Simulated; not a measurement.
**Interface layers in Zr/WSe2/Zr**

Aim: how does a layer inserted at one face change the conductance of Zr/WSe2/Zr? Both electrodes are Zr hcp(0001); the barrier is WSe2 3R layers (two layers in the relaxed core). In the first transport cell, after relaxation, the nearest pair of electrode and barrier is Zr–Se at 2.79 Å, along the normal, at the lower face and Zr–Se at 2.79 Å, along the normal, at the upper one. Added layers are forced onto the same net, whatever their own spacing. All share a net of side 3.3 Å, which strains the lower electrode by +2.2 % and the barrier by +0.0 %, against typed lattice constants near PBE's. The first steps treat the bulk electrodes alone.

Program: an electronic-structure code. Level of theory: PBE+D3(BJ) DFT, plane waves, PAW files, in the first sound run; inputs show where later runs differ. Results are calculated unless marked as measured.

**1. Starting point**

Symmetry: P6_3/mmc, No. 194, hexagonal system. The conventional cell has a = 3.300 Å, b = 3.300 Å, c = 5.092 Å, α = 90.00°, β = 90.00°, γ = 120.00°. Zr has 12 Zr at 3.18 to 3.30 Å nearest.

Structure file:

```cif
data_structure
_symmetry_space_group_name_H-M 'P 1'
_symmetry_Int_Tables_number 1
_cell_length_a 3.3000
_cell_length_b 3.3000
_cell_length_c 5.0916
_cell_angle_alpha 90.000
_cell_angle_beta 90.000
_cell_angle_gamma 120.000
_cell_volume 48.02
loop_
_atom_site_label
_atom_site_type_symbol
_atom_site_fract_x
_atom_site_fract_y
_atom_site_fract_z
_atom_site_occupancy
Zr1 Zr 0.00000 0.00000 0.00000 1
Zr2 Zr 0.33333 0.66667 0.50000 1
```

**2. The strained electrode**

The electrode is held to the junction's net and relaxed along the normal; its spacing is used for the ideal lead layers.

The input, input.yaml:

```yaml
crystal:
  lattice:
    - [3.3, 0.0, 0.0]
    - [-1.65, 2.8578838325, 0.0]
    - [0.0, 0.0, 5.0915696594]
  atoms:
    - { symbol: Zr, position: [0.0, 0.0, 0.0] }
    - { symbol: Zr, position: [0.3333333333, 0.6666666667, 0.5] }
kpoints:
  mp_grid: { grid: [12, 12, 6] }
scf:
  occupations: { method: fermi_dirac, width: 0.1 }
  max_iter: 150
hamiltonian:
  xc: pbe
  dispersion: d3bj
relax:
  f_tol: 0.01
  max_steps: 40
  cell: { fix: [a, b, angles] }
```

Command:

```
> dft run input.yaml --threads 4 --pin off --max-ram 12288MiB --backend cpu --events-out ev --progress --plain --runs-dir out
```

Numbers of over 12 decimals in the logs are rounded to 6 here.

The log of the run:

```text
Engine: dft, aarch64-unknown-linux-gnu
Pseudopotentials: kind: paw
Pseudopotential: Zr, paw, valence charge 12, recommended cutoff 420 eV (normal), Zr.paw
Functional definition: PBE
  parameter kappa = 0.804
  parameter beta = 0.066725
  exchange = pbe_x(kappa = kappa, mu = beta*pi^2/3)
  correlation = pbe_c(beta = beta)
Crystal: 2 atoms, lattice volume = 48.019 Å³
Basis set: ecut = 420 eV, 953 PW (Γ), exchange–correlation on 48×48×72 points (8 copies of the dense FFT grid, shifted against one another)
Bands: 16, of which v1, the nominal top of the filled ones, is band 12 counted from 1 (11 counted from 0)
Symmetry: 24 space group operations
Space group: P63/mmc (ITA 194), of the structure as read, at distance tolerance 3.6e-5 Å
k-points: 76 of 864
Non-local potential: Zr, projectors of the file, l = 0: 3, l = 1: 2, l = 2: 2, l = 3: 2
PAW form: soft (Blöchl's): semilocal exchange-correlation on the pseudo side does not see the compensation charge
PAW one-centre angular grid: Zr, 590 points (default); XC on 64 Gauss nodes
Initial density: superposition of atomic densities (neutral atoms: chi_scale 0, normalization atom), corrected by the library's trained network
Initial wavefunctions: pseudopotential atomic-orbital guess
Functional: x = pbe(κ = 0.804, μ = 0.219515), c = pbe(β = 0.066725)
SCF iter   1: F=—  HF=-8368.709244 eV  |F-HF|=—  |Δ(HF+E_count)|=         —  Δρ=3.04e-3  dr2=2.23e-3  ethr=1.77e-3  ⟨swp⟩=5.0  Hψ=11336  notcnv=0
automatic band count: the SCF goes on with 20 bands, as 16 were too few: the levels above may hold too much charge
preconditioner: auto → none  [metal: Δε(μ)=0.021 eV  Ē_g=4.777 eV  σ=0.100 eV  W_gap=0.05  n_scr=8 (ndim 8)  ℏωp=15.2 eV  f_vac=0.000  D(μ)=2.07/eV (n_scr^D=22)  sad-step TF]
SCF iter   2: F=—  HF=-8368.708151 eV  |F-HF|=—  |Δ(HF+E_count)|=   1.09e-3  Δρ=1.80e-3  dr2=8.33e-4  ethr=9.31e-6  ⟨swp⟩=2.7  Hψ=2888  notcnv=0
SCF iter   3: F=—  HF=-8368.708378 eV  |F-HF|=—  |Δ(HF+E_count)|=   2.26e-4  Δρ=2.90e-4  dr2=1.84e-5  ethr=3.47e-6  ⟨swp⟩=2.9  Hψ=2405  notcnv=0
SCF iter   4: F=—  HF=-8368.708364 eV  |F-HF|=—  |Δ(HF+E_count)|=   1.35e-5  Δρ=7.71e-5  dr2=1.04e-6  ethr=7.66e-8  ⟨swp⟩=2.9  Hψ=2513  notcnv=0
iter 5 did not close the SCF: its close was put off for the readings that it lacked (scf_convergence_deferred on its scf_iter line)
SCF iter   5: F=-8368.708364 eV  HF=-8368.708364 eV  |F-HF|=2.06e-9  |Δ(HF+E_count)|=   9.22e-8  Δρ=1.50e-5  dr2=4.72e-8  ethr=4.35e-9  ⟨swp⟩=1.9  Hψ=1761  notcnv=0
SCF iter   6: F=-8368.708364 eV  HF=-8368.708364 eV  |F-HF|=9.09e-12  |Δ(HF+E_count)|=   6.03e-9  Δρ=1.10e-6  dr2=1.98e-10  ethr=1.97e-10  ⟨swp⟩=2.0  Hψ=4807  notcnv=0
SCF 1 converged in 6 iterations: F = -8368.708364 eV  dr2 = 1.98e-10
  greatest PAW one-centre occupation: 0.996 electrons in one spin orbital (limit 2), on the Zr atom at site 1 (counted from 0), in its partial waves of l = 0
relax step   1: F+E_penalty+E_count = -8368.70836427 eV  Δ(F+E_penalty+E_count) = +0.000e0 eV  max|allowed force component| = 0.000e0 eV/Å  Δτ_max = 0.0000 Å  P = -5.665 GPa  Ω = 48.019 Å³  fix = [a, b, alpha, beta, gamma]  reactions: a -6.718, b -6.718 GPa  (6 SCF iters, dr2 threshold 1.00e-7 eV, accepted)
Crystal: 2 atoms, lattice volume = 46.390 Å³
Basis set: ecut = 420 eV, 929 PW (Γ), exchange–correlation on 48×48×72 points (8 copies of the dense FFT grid, shifted against one another)
Bands: 20, of which v1, the nominal top of the filled ones, is band 12 counted from 1 (11 counted from 0)
Initial density: handed on by an earlier stage of this run
Initial wavefunctions: those handed on with the density
iter 1 solved again at ethr=1.59e-6 eV; its pass at ethr=3.10e-3 eV (dr2=3.81e-4 eV) is discarded
SCF iter   1: F=—  HF=-8368.717454 eV  |F-HF|=—  |Δ(HF+E_count)|=         —  Δρ=1.26e-3  dr2=3.77e-4  ethr=1.59e-6  ⟨swp⟩=1.7  Hψ=9098  notcnv=0
preconditioner: auto → none  [metal: Δε(μ)=0.021 eV  Ē_g=4.945 eV  σ=0.100 eV  W_gap=0.05  n_scr=8 (ndim 8)  ℏωp=15.4 eV  f_vac=0.000  D(μ)=2.02/eV (n_scr^D=22)]
SCF iter   2: F=—  HF=-8368.717421 eV  |F-HF|=—  |Δ(HF+E_count)|=   3.25e-5  Δρ=5.79e-4  dr2=5.21e-5  ethr=1.57e-6  ⟨swp⟩=1.4  Hψ=1666  notcnv=0
SCF iter   3: F=—  HF=-8368.717432 eV  |F-HF|=—  |Δ(HF+E_count)|=   1.13e-5  Δρ=8.85e-5  dr2=8.87e-7  ethr=2.17e-7  ⟨swp⟩=2.0  Hψ=1676  notcnv=0
iter 4 did not close the SCF: its close was put off for the readings that it lacked (scf_convergence_deferred on its scf_iter line)
SCF iter   4: F=-8368.717433 eV  HF=-8368.717433 eV  |F-HF|=6.13e-9  |Δ(HF+E_count)|=   8.94e-7  Δρ=6.72e-6  dr2=8.84e-9  ethr=3.69e-9  ⟨swp⟩=2.6  Hψ=2316  notcnv=0
iter 5 did not close the SCF: its close was put off for the readings that it lacked (scf_convergence_deferred on its scf_iter line)
SCF iter   5: F=-8368.717433 eV  HF=-8368.717433 eV  |F-HF|=2.73e-11  |Δ(HF+E_count)|=   6.86e-9  Δρ=7.04e-7  dr2=1.01e-10  ethr=3.68e-11  ⟨swp⟩=2.5  Hψ=2412  notcnv=0
SCF iter   6: F=-8368.717433 eV  HF=-8368.717433 eV  |F-HF|=3.64e-12  |Δ(HF+E_count)|=  4.37e-11  Δρ=1.00e-7  dr2=4.19e-12  ethr=1.00e-12  ⟨swp⟩=1.0  Hψ=4070  notcnv=0
SCF 2 converged in 6 iterations: F = -8368.717433 eV  dr2 = 4.19e-12
relax step   2: F+E_penalty+E_count = -8368.71743328 eV  Δ(F+E_penalty+E_count) = -9.069e-3 eV  max|allowed force component| = 6.939e-18 eV/Å  Δτ_max = 0.0000 Å  P = -2.516 GPa  Ω = 46.390 Å³  energy of the carried Pulay correction = +1.828e-4 eV  fix = [a, b, alpha, beta, gamma]  reactions: a -4.730, b -4.730 GPa  (6 SCF iters, dr2 threshold 2.00e-7 eV, accepted)
Crystal: 2 atoms, lattice volume = 46.959 Å³
iter 1 solved again at ethr=1.25e-7 eV; its pass at ethr=3.10e-3 eV (dr2=3.01e-5 eV) is discarded
SCF iter   1: F=—  HF=-8368.720637 eV  |F-HF|=—  |Δ(HF+E_count)|=         —  Δρ=4.61e-4  dr2=5.02e-5  ethr=1.25e-7  ⟨swp⟩=2.9  Hψ=8757  notcnv=0
preconditioner: auto → none  [metal: Δε(μ)=0.047 eV  Ē_g=4.883 eV  σ=0.100 eV  W_gap=0.11  n_scr=8 (ndim 8)  ℏωp=15.3 eV  f_vac=0.000  D(μ)=2.04/eV (n_scr^D=22)]
SCF iter   2: F=—  HF=-8368.720627 eV  |F-HF|=—  |Δ(HF+E_count)|=   1.03e-5  Δρ=2.11e-4  dr2=6.79e-6  ethr=1.25e-7  ⟨swp⟩=2.3  Hψ=2135  notcnv=0
iter 3 did not close the SCF: its close was put off for the readings that it lacked (scf_convergence_deferred on its scf_iter line)
SCF iter   3: F=-8368.720629 eV  HF=-8368.720629 eV  |F-HF|=1.17e-7  |Δ(HF+E_count)|=   1.77e-6  Δρ=3.39e-5  dr2=1.27e-7  ethr=2.83e-8  ⟨swp⟩=2.0  Hψ=1733  notcnv=0
iter 4 did not close the SCF: its close was put off for the readings that it lacked (scf_convergence_deferred on its scf_iter line)
SCF iter   4: F=-8368.720629 eV  HF=-8368.720629 eV  |F-HF|=6.98e-10  |Δ(HF+E_count)|=   1.23e-7  Δρ=2.29e-6  dr2=1.14e-9  ethr=5.30e-10  ⟨swp⟩=2.4  Hψ=2191  notcnv=0
iter 5 did not close the SCF: its close was put off for the readings that it lacked (scf_convergence_deferred on its scf_iter line)
SCF iter   5: F=-8368.720629 eV  HF=-8368.720629 eV  |F-HF|=1.09e-11  |Δ(HF+E_count)|=  8.11e-10  Δρ=2.72e-7  dr2=1.24e-11  ethr=4.76e-12  ⟨swp⟩=2.5  Hψ=2383  notcnv=0
SCF iter   6: F=-8368.720629 eV  HF=-8368.720629 eV  |F-HF|=0.00e0  |Δ(HF+E_count)|=  1.09e-11  Δρ=2.72e-8  dr2=2.88e-13  ethr=1.00e-12  ⟨swp⟩=1.0  Hψ=3347  notcnv=0
SCF 3 converged in 6 iterations: F = -8368.720629 eV  dr2 = 2.88e-13
relax step   3: F+E_penalty+E_count = -8368.72062878 eV  Δ(F+E_penalty+E_count) = -3.195e-3 eV  max|allowed force component| = 4.279e-17 eV/Å  Δτ_max = 0.0000 Å  P = -3.679 GPa  Ω = 46.959 Å³  energy of the carried Pulay correction = +1.182e-4 eV  fix = [a, b, alpha, beta, gamma]  reactions: a -5.485, b -5.485 GPa  (6 SCF iters, dr2 threshold 2.00e-7 eV, accepted)
[...]
relax step   4: F+E_penalty+E_count = -8368.72063513 eV  Δ(F+E_penalty+E_count) = -6.358e-6 eV  max|allowed force component| = 4.510e-17 eV/Å  Δτ_max = 0.0000 Å  P = -3.641 GPa  Ω = 46.940 Å³  energy of the carried Pulay correction = +1.204e-4 eV  fix = [a, b, alpha, beta, gamma]  reactions: a -5.461, b -5.461 GPa  (6 SCF iters, dr2 threshold 1.14e-8 eV, accepted)
Initial wavefunctions: pseudopotential atomic-orbital guess (no wavefunctions were taken with the density)
iter 1 solved again at ethr=4.64e-8 eV; its pass at ethr=3.10e-3 eV (dr2=1.11e-5 eV) is discarded
SCF iter   1: F=—  HF=-8368.720531 eV  |F-HF|=—  |Δ(HF+E_count)|=         —  Δρ=2.90e-5  dr2=4.43e-8  ethr=4.64e-8  ⟨swp⟩=3.4  Hψ=10390  notcnv=0
SCF iter   2: F=—  HF=-8368.720525 eV  |F-HF|=—  |Δ(HF+E_count)|=   5.85e-6  Δρ=1.44e-5  dr2=9.88e-9  ethr=1.85e-10  ⟨swp⟩=2.4  Hψ=2429  notcnv=0
SCF iter   3: F=—  HF=-8368.720525 eV  |F-HF|=—  |Δ(HF+E_count)|=   2.67e-8  Δρ=8.77e-7  dr2=6.36e-11  ethr=4.12e-11  ⟨swp⟩=2.4  Hψ=2389  notcnv=0
iter 4 did not close the SCF: its close was put off for the readings that it lacked (scf_convergence_deferred on its scf_iter line)
SCF iter   4: F=-8368.720525 eV  HF=-8368.720525 eV  |F-HF|=7.28e-12  |Δ(HF+E_count)|=  1.67e-10  Δρ=1.79e-7  dr2=3.35e-12  ethr=1.00e-12  ⟨swp⟩=2.0  Hψ=2328  notcnv=0
iter 5 did not close the SCF: its close was put off for the readings that it lacked (scf_convergence_deferred on its scf_iter line)
SCF iter   5: F=-8368.720525 eV  HF=-8368.720525 eV  |F-HF|=3.64e-12  |Δ(HF+E_count)|=  1.09e-11  Δρ=1.71e-8  dr2=7.52e-14  ethr=1.00e-12  ⟨swp⟩=1.0  Hψ=1520  notcnv=0
iter 6 did not close the SCF: its close was put off for the readings that it lacked (scf_convergence_deferred on its scf_iter line)
SCF iter   6: F=-8368.720525 eV  HF=-8368.720525 eV  |F-HF|=1.82e-12  |Δ(HF+E_count)|=  7.28e-12  Δρ=2.41e-9  dr2=8.66e-16  ethr=1.00e-12  ⟨swp⟩=1.0  Hψ=1520  notcnv=0
iter 7 did not close the SCF: its close was put off for the readings that it lacked (scf_convergence_deferred on its scf_iter line)
SCF iter   7: F=-8368.720525 eV  HF=-8368.720525 eV  |F-HF|=0.00e0  |Δ(HF+E_count)|=  3.64e-12  Δρ=3.77e-10  dr2=2.32e-17  ethr=1.00e-12  ⟨swp⟩=1.0  Hψ=1520  notcnv=0
SCF iter   8: F=-8368.720525 eV  HF=-8368.720525 eV  |F-HF|=0.00e0  |Δ(HF+E_count)|=    0.00e0  Δρ=7.72e-11  dr2=6.16e-19  ethr=1.00e-12  ⟨swp⟩=2.0  Hψ=3536  notcnv=0
SCF 5 converged in 8 iterations: F = -8368.720525 eV  dr2 = 6.16e-19
relax step   5: F+E_penalty+E_count = -8368.72052482 eV  Δ(F+E_penalty+E_count) = +1.103e-4 eV  max|allowed force component| = 3.816e-17 eV/Å  Δτ_max = 0.0000 Å  P = -3.642 GPa  Ω = 46.940 Å³  fix = [a, b, alpha, beta, gamma]  reactions: a -5.461, b -5.461 GPa  stress off target by 4.80e-3 GPa on what of the cell is left free  SCF on the basis re-selected at this cell (its energy is not comparable with the rows above)  (8 SCF iters)
basis re-selected at this cell: Δ(F+E_penalty+E_count) = +1.103e-4 eV, ΔP = -0.002 GPa vs the last step (what re-selecting the basis moved, of the pressure what is left beyond the Pulay correction that the steps carried, after the strain that the cell walked since its last selection, with what the two solves' SCF thresholds leave and, on support functions, any second-order correction that the steps lacked; it is no m [...]
SCF converged after 8 iterations
Free energy (F): -8368.720525 eV
Harris-Foulkes:  -8368.720525 eV  (|F-HF|=0.00e0)
Internal energy: -8368.651565 eV  (E = F + TS)
E sigma→0 (E₀):  -8368.686045 eV
Entropy (-TS):   -0.068960 eV (-34.480 meV/atom)
Fermi energy:    13.861495 eV
--- Per-component energies (eV) ---
  E_band       = -197.300624
  E_kinetic    = 664.897897
  E_local      = -1264.176916  (includes V_loc(G=0)·N_el)
  E_nonlocal   = 161.049754
  E_hartree    = 391.588016
  E_xc         = -322.781900
  E_vxc        = -381.134192  (∫ρ·V_xc dr)
  E_paw        = -5908.236318  (= ΣΔE_a)
  E_vpaw       = -161.113250  (= ΣTr[D̂ρ^β])
  E_aug_tail   = 0.000049  (compensation charges beyond the density's cutoff)
  E_ewald      = -2089.943876
  E_disp       = -1.048271  (pairwise vdW)
  E_smearing   = -0.068960  (= −TS)
  E_closure    = 0.000000  (closes the sum)
  Σ components = -8368.720525   (vs F -8368.720525, Δ=0.00e0)
--- Forces (eV/Å), atoms counted from 1 ---
  atom   1  Zr     0.00000000    -0.00000000     0.00000000
  atom   2  Zr     0.00000000     0.00000000     0.00000000
  max |Σ_I F_I| component: 2.31e-18 eV/Å
--- Stress (GPa, compression-positive) ---
       -5.460937      -0.000000       0.000000
        0.000000      -5.460937       0.000000
        0.000000       0.000000      -0.004798
  P = ⅓ Tr σ = -3.6422 GPa (-36.422 kbar)
--- Relaxed structure (4 steps of the walk, 4 accepted, 1 SCFs on fresh bases) ---
  F+E_penalty+E_count = -8368.72052482 eV   max|allowed force component| = 3.816e-17 eV/Å   (the final SCF, on the basis selected at the relaxed cell)
  cell:  # Å, volume = 46.9398 Å³
    - [3.300000, 0, 0.0]
    - [-1.650000, 2.857884, 0.0]
    - [0.0, 0.0, 4.977173]
  atoms:
    - { symbol: Zr, position: [9.251858539620026e-18, -5.0885221963063406e-17, 0.0] }
    - { symbol: Zr, position: [0.333333, 0.666667, 0.5] }
```

Elapsed: 3.3 s, on 4 threads of Arm Neoverse V2, shared host; peak memory 0.39 GiB.

Relaxation path:

```
step  energy less that of the first step (eV)  largest force component (eV/Å)  pressure (GPa)  volume (Å³)
   1                                   0.0000                          0.0000           -5.66        48.02
   2                                  -0.0091                          0.0000           -2.52        46.39
   3                                  -0.0123                          0.0000           -3.68        46.96
   4                                  -0.0123                          0.0000           -3.64        46.94
  5*                                  -0.0122                          0.0000           -3.64        46.94
```

Relaxation steps marked * repeat the geometry before them on a plane-wave basis chosen anew for their cell, so energy and pressure can jump there.

Forces are held to the 24 operations that the run works with; a distortion that breaks them can't arise in this run.

```
conventional cell, symmetrised  before  after  change
                         a (Å)   3.300  3.300  +0.0 %
                         b (Å)   3.300  3.300  +0.0 %
                         c (Å)   5.092  4.977  -2.2 %
              volume (Å³/atom)   24.01  23.47  -2.2 %
```

Final coordinates:

```xyz
2
Lattice="3.3000 0.0000 0.0000 -1.6500 2.8579 0.0000 0.0000 0.0000 4.9772" Properties=species:S:1:pos:R:3 pbc="T T T"
Zr    0.0000    0.0000    0.0000
Zr    0.0000    1.9053    2.4886
```

Numbers from this step:

* free energy: -8368.7205 eV
* Fermi energy: 13.86 eV
* pressure: -3.642 GPa

[end of part 1 of 6]

[Logs are printed without paths, hosts, clocks, repeated set-up lines and the standing remarks that a program may print on its own settings, such as how far it seeks lower states.]

[Hosts, paths, dates, database ids (printed as entryN), source tags and the programs' standing remarks are cut or masked in the printed files.]
